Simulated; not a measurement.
## Ca(100) slab, 3 layers: vibrational entropy S against temperature, fitted and tested on a withheld row

System: Ca(100) slab, 3 layers, 3 Ca in the cell. Cell as run: a = 3.820, b = 3.820, c = 34.800 Å, angles 90.0, 90.0, 90.0°, 3 atoms. From the study “Lattice dynamics of Ca(100) slab, 3 layers”.

Method: DFT PBE, scalar-relativistic, plane waves, PAW; PAW set soft_1. Settings shared by all rows: cutoff 420 eV, 12×12×1 k-mesh, 4×4×1 q-mesh, Methfessel-Paxton occupations, smearing width 0.2 eV, PAW set soft 1. Values taken over the cell's volume include its vacuum. The program's warnings: symmetry narrowed by fft grid. In a sheet or slab the interpolated bending branch near Γ is rough, since the rotational sum rule isn't imposed. The starting cell was built on a prototype and not taken from a measurement. These are harmonic frequencies at zero temperature: anharmonic shifts, linewidths and thermal expansion are left out.

Harmonic thermodynamic functions per atom, from the density of states. Interpolated from a 4×4×1 q mesh.

The table, with one value held back:

| temperature (K) | vibrational entropy S (J/mol-atom/K) |
| --- | --- |
| 0 | 0.00 |
| 100 | 19.64 |
| 200 | 35.09 |
| 300 | 44.82 |
| 400 | ? |
| 500 | 57.36 |
| 600 | 61.87 |
| 700 | 65.69 |
| 800 | 69.00 |
| 900 | 71.93 |
| 1000 | 74.55 |

**Question.** What vibrational entropy S should the row at temperature = 400 K hold? Fit a suitable law to the other rows.

**Law.** At high temperature the harmonic entropy is S = 3R [ln(T/θ₀) + 1] + b/T², with kθ₀ the geometric mean of ħω, so S − 3R ln T is a straight line in 1/T² (3R = 24.943 J/(mol K), T in K). Only rows from 300 K up are used. In symbols, S − 3R ln T = c0 + c1 (10⁴/T²), with vibrational entropy S in J/mol-atom/K.

**Fit.** Least squares on 7 rows: the means are 0.0338953 for 10⁴/T² and -97.6782 for S − 3R ln T; the sums about the means are Sxx = 0.00758787 and Sxy = 0.0225267. So c1 = Sxy/Sxx = 2.9688 and c0 = -97.6782 − c1 × 0.0338953 = -97.7788.

| temperature (K) | 10⁴/T² | S − 3R ln T | computed | fit | computed − fit |
| --- | --- | --- | --- | --- | --- |
| 300 | 0.11111 | -97.4517 | 44.82 | 44.823 | -0.003 |
| 500 | 0.04 | -97.6535 | 57.36 | 57.353 | 0.007 |
| 600 | 0.027778 | -97.6912 | 61.87 | 61.865 | 0.005 |
| 700 | 0.020408 | -97.7162 | 65.69 | 65.688 | 0.002 |
| 800 | 0.015625 | -97.7369 | 69.00 | 69.005 | -0.005 |
| 900 | 0.012346 | -97.7449 | 71.93 | 71.933 | -0.003 |
| 1000 | 0.01 | -97.7529 | 74.55 | 74.554 | -0.004 |

The intercept is 3R (1 − ln θ₀), so θ₀ = exp(1 − c0/3R) = 137 K, or 95.2 cm⁻¹.

**Prediction.** At temperature = 400 K, 10⁴/T² = 0.0625, the fit gives S − 3R ln T = -97.5932, so the law predicts 51.854 J/mol-atom/K. The computed value is 51.86 J/mol-atom/K, within one unit of its last digit of the prediction. The row lies between fitted rows, so this is an interpolation.

Run time: 23 min on 4 threads of Arm Neoverse V1, shared host (DFPT phonons, PBE, Ca, 3 atoms, k-mesh 12×12×1, cutoff 420 eV, q-mesh 4×4×1).

[Hosts, paths, dates, database ids (printed as entryN), source tags and the programs' standing remarks are cut or masked in the printed files.]
